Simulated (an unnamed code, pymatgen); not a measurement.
**What does MoS look like in a diffractometer?**

Space group Pnma (no. 62), a = 9.6242 Å, b = 3.0861 Å, c = 4.0281 Å.

| site | atom | x | y | z |
| --- | --- | --- | --- | --- |
| 4c | Mo | 0.8927 | 3/4 | 0.8832 |
| 4c | S | 0.1308 | 3/4 | 0.6283 |

The structure is made up (other elements in a known structure type) and was relaxed with DFT (PBE) in that symmetry; it need not be stable.

Q: Which lines appear with Cu Kα (mean) X-rays, λ = 1.54184 Å between 10° and 55°, and how strong are they (lines of intensity 0.1 or more; no thermal factor)?

```csv
2θ (°),d (Å),I,hkl
18.438,4.8121,13.2,200
23.948,3.7158,63.6,101
28.906,3.0888,37.7,201
34.526,2.5978,58.5,210
35.782,2.5095,2.6,301
36.684,2.4498,100.0,011
37.375,2.4060,86.8,400
37.898,2.3741,87.8,111
41.357,2.1832,2.9,211
43.828,2.0656,7.5,401
45.011,2.0141,0.3,002
46.041,1.9714,45.5,102
46.650,1.9470,77.6,311
47.943,1.8975,12.5,410
52.705,1.7367,14.6,501
53.372,1.7166,54.5,411
53.738,1.7058,46.1,302
```

The strongest lines are 011 at 36.68°, 111 at 37.90° and 400 at 37.38°. These are simulated lines (pymatgen; kinematic powder X-ray diffraction, neutral independent atoms without anomalous dispersion, Lorentz-polarisation factor of an unpolarised beam without monochromator).

Intensity goes as |F|² × multiplicity × Lorentz-polarisation factor, with F = Σ f exp(−B s²) × Σ exp 2πi(hx + ky + lz) over the elements, s = sin θ/λ (f in electrons):

| hkl | s (Å⁻¹) | Mo: f·T × phase sum | S: f·T × phase sum | abs F | m | LP | I |
| --- | --- | --- | --- | --- | --- | --- | --- |
| 011 | 0.204 | 32.99 × (-2.68) | 11.01 × (-2.89) | 120.2 | 4 | 17.5 | 100.0 |
| 311 | 0.257 | 30.29 × (-2.67) | 9.80 × (-1.73) | 97.9 | 8 | 10.2 | 77.6 |
| 101 | 0.135 | 36.77 × (2.32) | 13.07 × (-1.88) | 60.7 | 4 | 43.6 | 63.6 |

For 011, |F| is 68 % of what all atoms in phase would give; for 101 it is 30 %.

Q: Which lines appear with neutrons of λ = 1.909 Å between 5° and 65°, and how strong are they (lines of intensity 0.1 or more; isotropic B of 1.2 Å² (Mo) and 1.79 Å² (S))?

| 2θ (°) | d (Å) | I | hkl |
| --- | --- | --- | --- |
| 22.881 | 4.8121 | 7.5 | 200 |
| 29.770 | 3.7158 | 36.2 | 101 |
| 36.001 | 3.0888 | 21.2 | 201 |
| 43.114 | 2.5978 | 37.9 | 210 |
| 44.712 | 2.5095 | 1.1 | 301 |
| 45.862 | 2.4498 | 100.0 | 011 |
| 46.745 | 2.4060 | 88.4 | 400 |
| 47.413 | 2.3741 | 90.6 | 111 |
| 51.852 | 2.1832 | 2.7 | 211 |
| 55.044 | 2.0656 | 8.3 | 401 |
| 56.578 | 2.0141 | 0.3 | 002 |
| 57.918 | 1.9714 | 58.2 | 102 |
| 58.712 | 1.9470 | 95.8 | 311 |
| 60.401 | 1.8975 | 15.3 | 410 |

The strongest lines are 011 at 45.86°, 311 at 58.71° and 111 at 47.41°. These are simulated lines (pymatgen; kinematic powder neutron diffraction, constant wavelength, bound coherent scattering lengths of natural elements, Lorentz factor 1/(sin² θ cos θ), nuclear scattering alone).

Intensity goes as |F|² × multiplicity × Lorentz factor, with F = Σ b exp(−B s²) × Σ exp 2πi(hx + ky + lz) over the elements, s = sin θ/λ (b in fm):

| hkl | s (Å⁻¹) | Mo: b·T × phase sum | S: b·T × phase sum | abs F | m | L | I |
| --- | --- | --- | --- | --- | --- | --- | --- |
| 011 | 0.204 | 6.39 × (-2.68) | 2.64 × (-2.89) | 24.7 | 4 | 7.2 | 100.0 |
| 201 | 0.162 | 6.51 × (-2.61) | 2.72 × (2.88) | 9.2 | 4 | 11.0 | 21.2 |
| 401 | 0.242 | 6.26 × (-1.15) | 2.56 × (-0.42) | 8.3 | 4 | 5.3 | 8.3 |

For 011, |F| is 68 % of what all atoms in phase would give; for 401 it is 24 %.

Scattering powers: Mo Z = 42, b = 6.715 fm and S Z = 16, b = 2.847 fm.

Run times and hardware (MoS), all on 4 threads of Arm Neoverse V1, shared host:

| program | run | level | atoms | k-mesh | cutoff | wall time |
| --- | --- | --- | --- | --- | --- | --- |
| pymatgen | X-ray powder pattern | – | – | – | – | 1.5 s |
| pymatgen | neutron powder pattern | – | – | – | – | 1.5 s |
| unnamed code | cell relaxation | PBE | 8 | 3×7×7 | 420 eV | 51 s |

[Logs are printed without paths, hosts, clocks, repeated set-up lines and the standing remarks that a program may print on its own settings, such as how far it seeks lower states.]

[A formula made up here can match a known compound.]
